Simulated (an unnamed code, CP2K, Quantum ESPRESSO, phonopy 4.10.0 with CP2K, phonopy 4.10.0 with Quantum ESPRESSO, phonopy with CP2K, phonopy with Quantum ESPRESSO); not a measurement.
# WS2 (P-3m1): what a setting does to phonons from forces

Aim: how the phonons of WS2 (P-3m1) from displaced cells move with one setting.

Program: Quantum ESPRESSO 7.5. Level of theory: DFT LDA, scalar-relativistic, plane waves, JTH PAW pseudopotentials (first level). Results are calculated unless marked as measured.

## 1. The starting structure

The cell holds 3 atoms: 1 W and 2 S. Its edges and angles: a = 3.170 Å, b = 3.170 Å, c = 20.000 Å, α = 90.0°, β = 90.0°, γ = 120.0°. Vacuum lies along c.

## 2. A probe with smearing

A cheap run with smearing and empty bands tells whether the crystal has a gap, which sets the smearing width and the k meshes later on.

This step: DFT LDA, scalar-relativistic, plane waves, PAW; PAW set soft_1 (unnamed code).

Input file input.yaml:

```yaml
crystal:
  lattice:
    - [3.17, 0.0, 0.0]
    - [-1.585, 2.7453, 0.0]
    - [0.0, 0.0, 20.0]
  atoms:
    - { symbol: W, position: [0.0, 0.0, 0.5] }
    - { symbol: S, position: [0.333333, 0.666667, 0.5713] }
    - { symbol: S, position: [0.666667, 0.333333, 0.4287] }
kpoints:
  mp_grid: { grid: [6, 6, 1] }
hamiltonian:
  xc: lda
  pseudopotentials: { kind: paw, paw: { folder: soft_1 }, xc_functional: pbe }
scf:
  occupations: { method: gaussian, width: 0.1 }
output:
  forces: true
  stress: true
  eigenvalues: true
```

Started as:

```console
$ dft run input.yaml --threads 4 --pin off --max-ram 9216MiB --backend cpu --events-out ev --progress --plain --runs-dir out
```

Numbers of over 12 decimals in the logs are rounded to 6 here.

Output:

```text
Warning: the atoms were moved onto the symmetric positions of the space group found under crystal.symmetry.tolerance 1.0e-5 (fractional; no operation is sought that the atoms, as they stand in a round, miss by more than twice it, and no atom is moved by as much as it), and the run uses the moved positions. Before a round's move an operation carried an atom to 3.17e-6 Å from where it should land, the largest such dist [...]
Engine: dft, aarch64-unknown-linux-gnu
Pseudopotentials: kind: paw
Pseudopotential: W, paw, valence charge 14, recommended cutoff 420 eV (normal), soft_1/W.paw
Pseudopotential: S, paw, valence charge 6, recommended cutoff 420 eV (normal), soft_1/S.paw
Functional definition: SPW92
  exchange = slater_x
  correlation = pw_c
Crystal: 3 atoms, lattice volume = 174.052 Å³
Basis set: ecut = 420 eV, 3391 PW (Γ)
Bands: 17, of which v1, the nominal top of the filled ones, is band 13 counted from 1 (12 counted from 0)
[...]
E_core_change = 0.589645  (= ΣΔE_core)
  E_smearing   = -0.000000  (= −TS)
  E_closure    = -0.000000  (closes the sum)
  Σ components = -11871.207537   (vs F -11871.207537, Δ=0.00e0)
--- Forces (eV/Å), atoms counted from 1 ---
  atom   1  W      0.00000000     0.00000000     0.00000000
  atom   2  S      0.00000000     0.00000000     2.61481533
  atom   3  S     -0.00000000    -0.00000000    -2.61481533
  max |Σ_I F_I| component: 4.44e-16 eV/Å
--- Stress (GPa, compression-positive) ---
        3.401852       0.000000      -0.000000
        0.000000       3.401852      -0.000000
        0.000000      -0.000000       6.863063
  P = ⅓ Tr σ = 4.5556 GPa (45.556 kbar)
--- Band table (eV; the first three rows and the last of 7) ---
  k-point 0: bands = [... 9 lower, -3.1038, -1.1878, -1.1878, -0.6955, -0.6955, -0.3762, 4.2169, 4.2169]
  k-point 1: bands = [... 9 lower, -3.6073, -2.4060, -2.3273, -1.0155, 0.6232, 0.6461, 3.0906, 4.0003]
  k-point 2: bands = [... 9 lower, -4.8853, -2.8678, -2.5575, -1.7885, 1.2061, 1.5365, 4.0989, 4.3550]
  k-point 6: bands = [... 9 lower, -4.2504, -4.2504, -4.0261, 0.3273, 1.0343, 1.0343, 4.0001, 4.0001]
[key lines of the parts left out:]
SCF converged after 8 iterations
Free energy (F): -11871.207537 eV
Fermi energy:    -0.062988 eV
```

Wall time 0.64 s (4 threads of Arm Neoverse V1, shared host); peak memory 0.34 GiB.

Worked out from the results:

- gap on the k-mesh: 0 eV
- area per atom: 2.901 Å²

No gap opens on this mesh, so smearing is kept.

## 3. The level's own cell, Quantum ESPRESSO LDA

A level has its own equilibrium cell, which is sought here; levels that aren't relaxed below take the first one's cell. Plane waves with JTH PAW potentials: the basis doesn't move with the atoms and converges with the cutoff.

This step: DFT LDA, scalar-relativistic, plane waves, JTH PAW pseudopotentials (Quantum ESPRESSO 7.5).

Input file relax.py:

```python
import os
import numpy as np
from ase.io import read, write
from ase.calculators.espresso import Espresso, EspressoProfile
from ase.constraints import FixSymmetry
from ase.optimize import BFGS
from ase.filters import FrechetCellFilter

def calculator(label):
    return Espresso(profile=EspressoProfile(command='mpirun -n 4 pw.x -nk 4', pseudo_dir=os.path.abspath('pseudo')), directory=label,
                    pseudopotentials={'W': 'W.upf', 'S': 'S.upf'}, kpts=(15, 15, 1),
                    input_data=dict(ecutwfc=54.0, ecutrho=270.0, occupations='smearing', smearing='fd', degauss=0.00735, conv_thr=1e-10,
                                    mixing_beta=0.7, electron_maxstep=200, tprnfor=True, tstress=True, disk_io='none'))

atoms = read('POSCAR')
atoms.set_constraint(FixSymmetry(atoms, symprec=1e-3))
atoms.calc = calculator('relax')
opt = BFGS(FrechetCellFilter(atoms, mask=[1, 1, 0, 0, 0, 1]), trajectory='relax.traj')
if not opt.run(fmax=0.002, steps=80):
    raise RuntimeError('relaxation not converged')
print('cell', atoms.cell.cellpar().round(4), 'volume per atom', round(atoms.get_volume() / len(atoms), 4))
```

Input file POSCAR:

```
W  S 
 1.0000000000000000
     3.1699999999999999    0.0000000000000000    0.0000000000000000
    -1.5850000000000000    2.7452999999999999    0.0000000000000000
     0.0000000000000000    0.0000000000000000   20.0000000000000000
 W   S  
   1   2
Direct
  0.0000000000000000  0.0000000000000000  0.5000000000000000
  0.3333329999999999  0.6666669999999999  0.5713000000000000
  0.6666669999999999  0.3333330000000000  0.4287000000000000
```

Started as:

```console
$ python relax.py
```

Output:

```text
[banners, grids, parts of the stress and lines that vanish by symmetry left out]
[clock times left out]
Step          Energy          fmax
BFGS:    0   -11826.627148        2.523136
BFGS:    1   -11826.807929        1.556157
BFGS:    2   -11826.914059        0.358683
BFGS:    3   -11826.922473        0.406723
[...]
BFGS:    8   -11826.968106        0.004176
BFGS:    9   -11826.968112        0.000824
cell [  3.1162   3.1162  20.      90.      90.     120.    ] volume per atom 56.0634
```

The steps of the relaxation:

| step | energy less that of the first step (eV) | largest force (eV/Å) | volume (Å³) |
| --- | --- | --- | --- |
| 1 | 0.0000 | 2.5231 | 174.05 |
| 2 | -0.1808 | 1.5562 | 176.22 |
| 3 | -0.2869 | 0.3587 | 178.52 |
| 4 | -0.2953 | 0.1658 | 178.24 |
| 5 | -0.3098 | 0.0841 | 176.54 |
| 6 | -0.3261 | 0.2428 | 173.19 |
| 7 | -0.3376 | 0.2099 | 169.46 |
| 8 | -0.3407 | 0.0681 | 168.09 |
| 9 | -0.3410 | 0.0042 | 168.14 |
| 10 | -0.3410 | 0.0002 | 168.19 |

| cell as run | before | after | change |
| --- | --- | --- | --- |
| a (Å) | 3.170 | 3.116 | -1.7 % |
| b (Å) | 3.170 | 3.116 | -1.7 % |

The atoms that moved most (Å, along periodic axes as changes of fractional coordinates times the final cell, across vacuum about the mean position):

| atom | dx | dy | dz | length |
| --- | --- | --- | --- | --- |
| S3 | 0.000 | 0.000 | -0.165 | 0.165 |
| S2 | 0.000 | 0.000 | 0.165 | 0.165 |

The relaxed structure:

```cif
data_structure
_symmetry_space_group_name_H-M 'P 1'
_symmetry_Int_Tables_number 1
_cell_length_a 3.1162
_cell_length_b 3.1162
_cell_length_c 20.0000
_cell_angle_alpha 90.000
_cell_angle_beta 90.000
_cell_angle_gamma 120.000
_cell_volume 168.19
loop_
_atom_site_label
_atom_site_type_symbol
_atom_site_fract_x
_atom_site_fract_y
_atom_site_fract_z
_atom_site_occupancy
W1 W 0.00000 0.00000 0.50000 1
S2 S 0.33333 0.66667 0.57954 1
S3 S 0.66667 0.33333 0.42046 1
```

Numbers from this step:

- area per atom: 2.803 Å²

The cutoff is raised for this step, since the stress converges more slowly than the forces and a low one would shrink the cell.

## 4. Displaced cells, Quantum ESPRESSO LDA (own cell)

At the zone centre all cells move alike, so single atoms of the unit cell are moved, by 0.02 Å along the few directions that symmetry leaves unlike. A plane-wave run of another program serves as the yardstick of the series.

Input file forces.py:

```python
import os
import numpy as np
from ase.io import read, write
from ase.calculators.espresso import Espresso, EspressoProfile
from glob import glob

def calculator(label):
    return Espresso(profile=EspressoProfile(command='mpirun -n 4 pw.x -nk 4', pseudo_dir=os.path.abspath('pseudo')), directory=label,
                    pseudopotentials={'W': 'W.upf', 'S': 'S.upf'}, kpts=(15, 15, 1),
                    input_data=dict(ecutwfc=40.0, ecutrho=200.0, occupations='smearing', smearing='fd', degauss=0.00735, conv_thr=1e-10,
                                    mixing_beta=0.7, electron_maxstep=200, tprnfor=True, tstress=False, disk_io='none'))

forces = []
for name in sorted(glob('POSCAR-*')):
    atoms = read(name, format='vasp')
    atoms.calc = calculator(name.replace('POSCAR', 'disp'))
    forces.append(atoms.get_forces())
    print(name, 'energy', round(atoms.get_potential_energy(), 6), 'eV  largest force', round(float(abs(forces[-1]).max()), 5), 'eV/A', flush=True)
np.save('forces.npy', np.array(forces))
```

Input file POSCAR:

```
W  S 
 1.0000000000000000
     3.1161633114657445    0.0000000000000000    0.0000000000000000
    -1.5580816307328720    2.6986766045041319    0.0000000000000000
     0.0000000000000000    0.0000000000000000   20.0000000000000000
 W   S  
   1   2
Direct
  0.0000000000000000  0.0000000000000000  0.5000000000000000
  0.3333333333333333  0.6666666666666666  0.5795376000000000
  0.6666666666666666  0.3333333333333333  0.4204624000000000
```

Input file displace.py:

```python
import phonopy
from phonopy.interface.calculator import read_crystal_structure, write_supercells_with_displacements

cell, info = read_crystal_structure('POSCAR', interface_mode='vasp')
ph = phonopy.Phonopy(cell, supercell_matrix=[1, 1, 1], primitive_matrix='P')
ph.generate_displacements(distance=0.02, is_diagonal=False)
write_supercells_with_displacements('vasp', ph.supercell, ph.supercells_with_displacements)
ph.save('phonopy_disp.yaml')
print(len(ph.supercells_with_displacements), 'displaced supercells of', len(ph.supercell), 'atoms')
```

Started as:

```console
$ python displace.py
$ python forces.py
```

Output:

```text
POSCAR-001 energy -11826.939897 eV  largest force 0.18958 eV/A
POSCAR-002 energy -11826.93653 eV  largest force 0.52584 eV/A
POSCAR-003 energy -11826.940392 eV  largest force 0.13893 eV/A
POSCAR-004 energy -11826.938916 eV  largest force 0.28949 eV/A
POSCAR-005 energy -11826.938629 eV  largest force 0.31246 eV/A
```

The largest force components lie between 0.14 and 0.53 eV/Å. The forces are taken at 40 Ry, well under the cutoff of the relaxation, so they carry a larger basis error.

## 5. Force constants by phonopy, Quantum ESPRESSO LDA (own cell)

Forces over shifts give the constants, symmetry fills in the rest, and the drift of the forces is removed so that the acoustic modes vanish at Γ.

Input file phonons.py:

```python
import numpy as np
import phonopy

ph = phonopy.load('phonopy_disp.yaml', produce_fc=False, is_nac=False)
f = np.load('forces.npy')
ph.forces = f - f.mean(axis=1, keepdims=True)
ph.produce_force_constants()
ph.symmetrize_force_constants()
ph.run_qpoints([[0, 0, 0]])
print('THz', np.round(ph.qpoints.frequencies[0], 3))
ph.set_irreps([0, 0, 0], degeneracy_tolerance=0.05)
ph.show_irreps()
```

Started as:

```console
$ python phonons.py
```

Output:

```text
THz [-0.     0.     0.     6.975  6.975  8.363  8.363 11.358 11.63 ]

-------------------------------
  Irreducible representations
-------------------------------
q-point: [0. 0. 0.]
Point group: -3m
Point group at q-point: -3m

Original rotation matrices:

     1         2         3         4         5         6
 --------  --------  --------  --------  --------  --------
  1  0  0  -1  0  0   0 -1  0   0  1  0  -1  1  0   1 -1  0
  0  1  0   0 -1  0   1 -1  0  -1  1  0  -1  0  0   1  0  0
  0  0  1   0  0 -1   0  0  1   0  0 -1   0  0  1   0  0 -1

     7         8         9        10        11        12
 --------  --------  --------  --------  --------  --------
  0  1  0   0 -1  0   1 -1  0  -1  1  0  -1  0  0   1  0  0
  1  0  0  -1  0  0   0 -1  0   0  1  0  -1  1  0   1 -1  0
  0  0 -1   0  0  1   0  0 -1   0  0  1   0  0 -1   0  0  1

Transformation matrix:

 1.000 -0.000  0.000
 0.000  1.000  0.000
 0.000  0.000  1.000

Rotation matrices after transformation matrix:

     E         i        C3        S6        C3        S6
 --------  --------  --------  --------  --------  --------
  1  0  0  -1  0  0   0 -1  0   0  1  0  -1  1  0   1 -1  0
  0  1  0   0 -1  0   1 -1  0  -1  1  0  -1  0  0   1  0  0
  0  0  1   0  0 -1   0  0  1   0  0 -1   0  0  1   0  0 -1

    C2'       sgd       C2'       sgd       C2'       sgd
 --------  --------  --------  --------  --------  --------
  0  1  0   0 -1  0   1 -1  0  -1  1  0  -1  0  0   1  0  0
  1  0  0  -1  0  0   0 -1  0   0  1  0  -1  1  0   1 -1  0
  0  0 -1   0  0  1   0  0 -1   0  0  1   0  0 -1   0  0  1

Character table:

  1 (  -0.000): Not found. Try adjusting tolerance value in IRREPS.
    ( 3,   0.0) ( 3, 180.0) ( 0,   0.0) ( 0,   0.0) ( 0,   0.0) ( 0,   0.0)
    ( 1, 180.0) ( 1,   0.0) ( 1, 180.0) ( 1,   0.0) ( 1, 180.0) ( 1,   0.0)

  4 (   6.975): Eu
    ( 2,   0.0) ( 2, 180.0) ( 1, 180.0) ( 1,   0.0) ( 1, 180.0) ( 1,   0.0)
    ( 0,   0.0) ( 0,   0.0) ( 0,   0.0) ( 0,   0.0) ( 0,   0.0) ( 0,   0.0)

  6 (   8.363): Eg
    ( 2,   0.0) ( 2,   0.0) ( 1, 180.0) ( 1, 180.0) ( 1, 180.0) ( 1, 180.0)
    ( 0,   0.0) ( 0,   0.0) ( 0,   0.0) ( 0,   0.0) ( 0,   0.0) ( 0,   0.0)

  8 (  11.358): A1g
    ( 1,   0.0) ( 1,   0.0) ( 1,   0.0) ( 1,   0.0) ( 1,   0.0) ( 1,   0.0)
    ( 1,   0.0) ( 1,   0.0) ( 1,   0.0) ( 1,   0.0) ( 1,   0.0) ( 1,   0.0)

  9 (  11.630): A2u
    ( 1,   0.0) ( 1, 180.0) ( 1,   0.0) ( 1, 180.0) ( 1,   0.0) ( 1, 180.0)
    ( 1, 180.0) ( 1,   0.0) ( 1, 180.0) ( 1,   0.0) ( 1, 180.0) ( 1,   0.0)
```

Numbers from this step:

```
highest optical zone-centre mode (no LO-TO term) : 387.9 cm⁻¹
lowest optical zone-centre mode                  : 232.7 cm⁻¹
```

No LO-TO term; unit eigenvectors of the mass-weighted matrix. The modes at Γ (shares of kinetic energy by element, %):

| mode | frequency (cm⁻¹) | W % | S % |
| --- | --- | --- | --- |
| 1 | 0.0 | 74 | 26 |
| 2 | 0.0 | 74 | 26 |
| 3 | 0.0 | 74 | 26 |
| 4 | 232.7 | 26 | 74 |
| 5 | 232.7 | 26 | 74 |
| 6 | 278.9 | 0 | 100 |
| 7 | 278.9 | 0 | 100 |
| 8 | 378.9 | 0 | 100 |
| 9 | 387.9 | 26 | 74 |

Displacements in mode 4 (232.7 cm⁻¹), the largest set to 1:
```
W1   0.00 -0.35  0.00
S2   0.00  1.00  0.00
S3   0.00  1.00  0.00
```

Displacements in mode 9 (387.9 cm⁻¹), the largest set to 1:
```
W1   0.00  0.00 -0.35
S2   0.00  0.00  1.00
S3   0.00  0.00  1.00
```

The lowest optical mode at Γ lies at 233 cm⁻¹.

## 6. Displaced cells, shift 0.02 Å

A small shift can drown in the noise of the forces and a large one picks up anharmonic terms, so the shift is scanned. Gaussian orbitals (DZVP-MOLOPT-SR-GTH) carry the states and a plane-wave grid the density; both limit the forces.

This step: DFT LDA, Gaussian and plane waves, DZVP-MOLOPT-SR-GTH basis, GTH pseudopotentials (CP2K 2026.2).

Input file forces.py:

```python
import os
import numpy as np
from ase.io import read, write
from ase.units import Rydberg
from ase.calculators.cp2k import CP2K
from glob import glob

INP = '''&FORCE_EVAL
 &DFT
  &XC
   &XC_FUNCTIONAL PADE
   &END
  &END
  &MGRID
   REL_CUTOFF 60
  &END
  &QS
   EPS_DEFAULT 1E-12
  &END
  &KPOINTS
   SCHEME MONKHORST-PACK 15 15 1
   GAMMA_CENTERED T
  &END
  &SCF
   EPS_SCF 2E-8
   SCF_GUESS ATOMIC
   ADDED_MOS 8
   &DIAGONALIZATION
   &END
   &MIXING
    METHOD BROYDEN_MIXING
    ALPHA 0.2
    NBUFFER 10
   &END
   &SMEAR
    METHOD FERMI_DIRAC
    ELECTRONIC_TEMPERATURE 1160
   &END
  &END
 &END
&END'''

def calculator(label):
    return CP2K(command='mpirun -n 4 cp2k.psmp -s', label=label, xc=None, basis_set='DZVP-MOLOPT-SR-GTH', basis_set_file='BASIS_MOLOPT',
                potential_file='GTH_POTENTIALS', pseudo_potential='GTH-PADE', cutoff=800 * Rydberg, max_scf=200,
                stress_tensor=False, print_level='MEDIUM', inp=INP)

forces = []
for name in sorted(glob('POSCAR-*')):
    atoms = read(name, format='vasp')
    atoms.calc = calculator(name.replace('POSCAR', 'disp'))
    forces.append(atoms.get_forces())
    print(name, 'energy', round(atoms.get_potential_energy(), 6), 'eV  largest force', round(float(abs(forces[-1]).max()), 5), 'eV/A', flush=True)
    atoms.calc.close()
np.save('forces.npy', np.array(forces))
```

POSCAR is that of step 4.

displace.py is that of step 4.

Started as:

```console
$ python displace.py
$ python forces.py
```

Output:

```text
POSCAR-001 energy -2416.551302 eV  largest force 0.26564 eV/A
POSCAR-002 energy -2416.548413 eV  largest force 0.4883 eV/A
POSCAR-003 energy -2416.55164 eV  largest force 0.26806 eV/A
POSCAR-004 energy -2416.545037 eV  largest force 0.5203 eV/A
POSCAR-005 energy -2416.555662 eV  largest force 0.23484 eV/A
```

The largest force components lie between 0.23 and 0.52 eV/Å.

## 7. From forces to phonons, shift 0.02 Å

phonons.py is that of step 5.

Started as:

```console
$ python phonons.py
```

Output:

```text
THz [-0.    -0.     0.     6.481  6.481  8.213  8.213 10.519 10.774]

-------------------------------
  Irreducible representations
-------------------------------
q-point: [0. 0. 0.]
Point group: -3m
Point group at q-point: -3m

Original rotation matrices:

     1         2         3         4         5         6
 --------  --------  --------  --------  --------  --------
  1  0  0  -1  0  0   0 -1  0   0  1  0  -1  1  0   1 -1  0
  0  1  0   0 -1  0   1 -1  0  -1  1  0  -1  0  0   1  0  0
  0  0  1   0  0 -1   0  0  1   0  0 -1   0  0  1   0  0 -1

     7         8         9        10        11        12
 --------  --------  --------  --------  --------  --------
[...]
Transformation matrix:

 1.000 -0.000  0.000
 0.000  1.000  0.000
 0.000  0.000  1.000

Rotation matrices after transformation matrix:

     E         i        C3        S6        C3        S6
 --------  --------  --------  --------  --------  --------
[...]
C2'       sgd       C2'       sgd       C2'       sgd
 --------  --------  --------  --------  --------  --------
[...]
1  0  0  -1  0  0   0 -1  0   0  1  0  -1  1  0   1 -1  0
  0  0 -1   0  0  1   0  0 -1   0  0  1   0  0 -1   0  0  1

Character table:

  1 (  -0.000): Not found. Try adjusting tolerance value in IRREPS.
    ( 3,   0.0) ( 3, 180.0) ( 0,   0.0) ( 0,   0.0) ( 0,   0.0) ( 0,   0.0)
    ( 1, 180.0) ( 1,   0.0) ( 1, 180.0) ( 1,   0.0) ( 1, 180.0) ( 1,   0.0)

  4 (   6.481): Eu
    ( 2,   0.0) ( 2, 180.0) ( 1, 180.0) ( 1,   0.0) ( 1, 180.0) ( 1,   0.0)
[...]
6 (   8.213): Eg
[...]
8 (  10.519): A1g
[...]
9 (  10.774): A2u
    ( 1,   0.0) ( 1, 180.0) ( 1,   0.0) ( 1, 180.0) ( 1,   0.0) ( 1, 180.0)
    ( 1, 180.0) ( 1,   0.0) ( 1, 180.0) ( 1,   0.0) ( 1, 180.0) ( 1,   0.0)
```

The highest optical mode goes from 388 cm⁻¹ in the first run to 359 cm⁻¹ in the same cell.

## 8. Side by side: Quantum ESPRESSO LDA JTH PAW 40 (own cell) and CP2K LDA DZVP-MOLOPT-SR-GTH 800, shift 0.02 A

Modes are matched by rank at each shared wavevector, so modes of unlike symmetry can be paired where their order differs.

Numbers from this step:

```yaml
root_mean_square_difference: 19.11 cm⁻¹
largest_difference: 28.52 cm⁻¹
```

Mode numbers are those of the first run; the acoustic modes at Γ are left out. Frequencies side by side, by row:

| q (reciprocal lattice) | mode | Quantum ESPRESSO LDA JTH PAW 40 (own cell) (cm⁻¹) | CP2K LDA DZVP-MOLOPT-SR-GTH 800, shift 0.02 A (cm⁻¹) |
| --- | --- | --- | --- |
| 0 0 0 | 4 | 232.7 | 216.2 |
| 0 0 0 | 5 | 232.7 | 216.2 |
| 0 0 0 | 6 | 278.9 | 273.9 |
| 0 0 0 | 7 | 278.9 | 273.9 |
| 0 0 0 | 8 | 378.9 | 350.9 |
| 0 0 0 | 9 | 387.9 | 359.4 |

The largest difference on the solved modes is 28.5 cm⁻¹, 7.4 % of the first level's highest frequency, between 388 and 359 cm⁻¹ as paired by rank.

## 9. Forces on displaced atoms, shift 0.001 Å

forces.py is that of step 6.

POSCAR is that of step 6.

displace.py, as its differences from that of step 6:

```diff
@@ -5,3 +5,3 @@
 ph = phonopy.Phonopy(cell, supercell_matrix=[1, 1, 1], primitive_matrix='P')
-ph.generate_displacements(distance=0.02, is_diagonal=False)
+ph.generate_displacements(distance=0.001, is_diagonal=False)
 write_supercells_with_displacements('vasp', ph.supercell, ph.supercells_with_displacements)
```

Started as:

```console
$ python displace.py
$ python forces.py
```

Output:

```text
POSCAR-001 energy -2416.552926 eV  largest force 0.26732 eV/A
POSCAR-002 energy -2416.552919 eV  largest force 0.27861 eV/A
POSCAR-003 energy -2416.552927 eV  largest force 0.26733 eV/A
POSCAR-004 energy -2416.552656 eV  largest force 0.28022 eV/A
POSCAR-005 energy -2416.553191 eV  largest force 0.26572 eV/A
```

The largest force components lie between 0.27 and 0.28 eV/Å.

(Continued in part 2 of 3.)

[Host names and launcher messages were left out of these logs when they were recorded.]

[Logs are printed without paths, hosts, clocks, repeated set-up lines and the standing remarks that a program may print on its own settings, such as how far it seeks lower states.]

[Hosts, paths, dates, database ids (printed as entryN), source tags and the programs' standing remarks are cut or masked in the printed files.]
